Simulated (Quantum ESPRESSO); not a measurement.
**MnGaAs2 (GaAs8x111 Mn2 nn): which magnetic order is lowest**

It takes space group P-4m2 (No. 115, tetragonal). Conventional cell: a = 3.997 Å, b = 3.997 Å, c = 5.653 Å, α = 90.00°, β = 90.00°, γ = 90.00°. Nearest to Mn lie 4 As at 2.45 Å. As has 2 Mn at 2.45 Å and 2 Ga at 2.45 Å nearest. Nearest to Ga lie 4 As at 2.45 Å. substitutional dopants on the host's measured lattice, atoms not relaxed. Farther neighbours are not listed.

```
method                  : PBE with U = 4 eV on Mn d (ortho-atomic projectors); plane waves with GBRV 1.5 PBE potentials, no spin-orbit coupling (and 1 further level or step)
program                 : Quantum ESPRESSO 7.5
settings of one run     : GBRV 1.5 PBE, cutoff 544.23 eV, 5×5×5 k-mesh, 61 bands, fermi-dirac occupations, smearing width 0.05 eV, collinear spin, SCF threshold 1.60e-8, Hubbard form dudarev, Hubbard projectors ortho-atomic, mesh matched on, starting moments 4.5 0 4.5 0 0 0 0 0 μB
cost                    : 2 runs, 5.9 min in all on 4 MPI ranks of Intel Xeon at 2.70GHz, shared host (the runs of this entry)
notes                   : The structure was built from a prototype and need not be the compound’s stable phase. The run is spin-polarised, with a total moment of 8.00 μB a cell (absolute 10.11).
lowest state found      : ferromagnetic (from ferro ++)
largest site moment     : 4.07 μB
next state with moments : antiferromagnetic, 285 meV a seeded atom higher
```

Only these 2 starts were compared; other wavevectors, canted and longer-period orders were not.

[Logs and program files are shortened in this print: banners, set-up blocks, solver, clock and traceback lines can be left out without a mark of their own.]

[Logs are printed without paths, hosts, clocks, repeated set-up lines and the standing remarks that a program may print on its own settings, such as how far it seeks lower states.]

[Hosts, paths, dates, database ids (printed as entryN), source tags and the programs' standing remarks are cut or masked in the printed files.]

[Where a cell is said to come from a database of computed structures, the database is the Materials Project.]
